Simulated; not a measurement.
**What do other settings change for 1T-MgBr2 antidot lattice, bare edges (29 atoms)?**

The cell holds 29 atoms: 11 Mg and 18 Br. Its edges and angles: a = 11.460 Å, b = 13.233 Å, c = 15.000 Å, α = 90.0°, β = 90.0°, γ = 90.0°. It derives from MgBr2 (1T-MgBr2). 1T-MgBr2 (a = 3.82 Å), rectangular cell with x along the zigzag direction; 3 x 2 cells with a hole of radius 2.5 Å, 12 Å of vacuum; not relaxed, displaced by a Gaussian of 0.02 Å. Vacuum lies along c.

Geometry: as built.

Reference run: Kohn-Sham DFT, PBE, PAW (set soft_2), plane waves, cutoff 420 eV, Γ point, gaussian smearing of 0.05 eV.

| Quantity | Value |
| --- | --- |
| r.m.s. force component | 0.1815 eV/Å |
| spacing of highest filled and lowest empty level | 0.0657 eV |
| SCF cycles | 20 |
| time | 17 s on 4 threads of Arm Neoverse V1, shared host |

Variants, in no order:
A. functional r2SCAN (500 eV)
B. own harder PAW set (680 eV)
C. isolated slab (cell lengthened by the program)

**Question.** Rank the variants by how far their forces lie from the reference's, least first.

C, B, A.

| variant | Δ force, r.m.s. (meV/Å) | share of r.m.s. force (%) |
| --- | --- | --- |
| C. isolated slab (cell lengthened by the program) | 0.233 | 0.128 |
| B. own harder PAW set (680 eV) | 0.529 | 0.291 |
| A. functional r2SCAN (500 eV) | 64.2 | 35.4 |

The main run has no spin polarisation, so any moments at edges, vacancies or dangling bonds can't form in it.

[Hosts, paths, dates, database ids (printed as entryN), source tags and the programs' standing remarks are cut or masked in the printed files.]
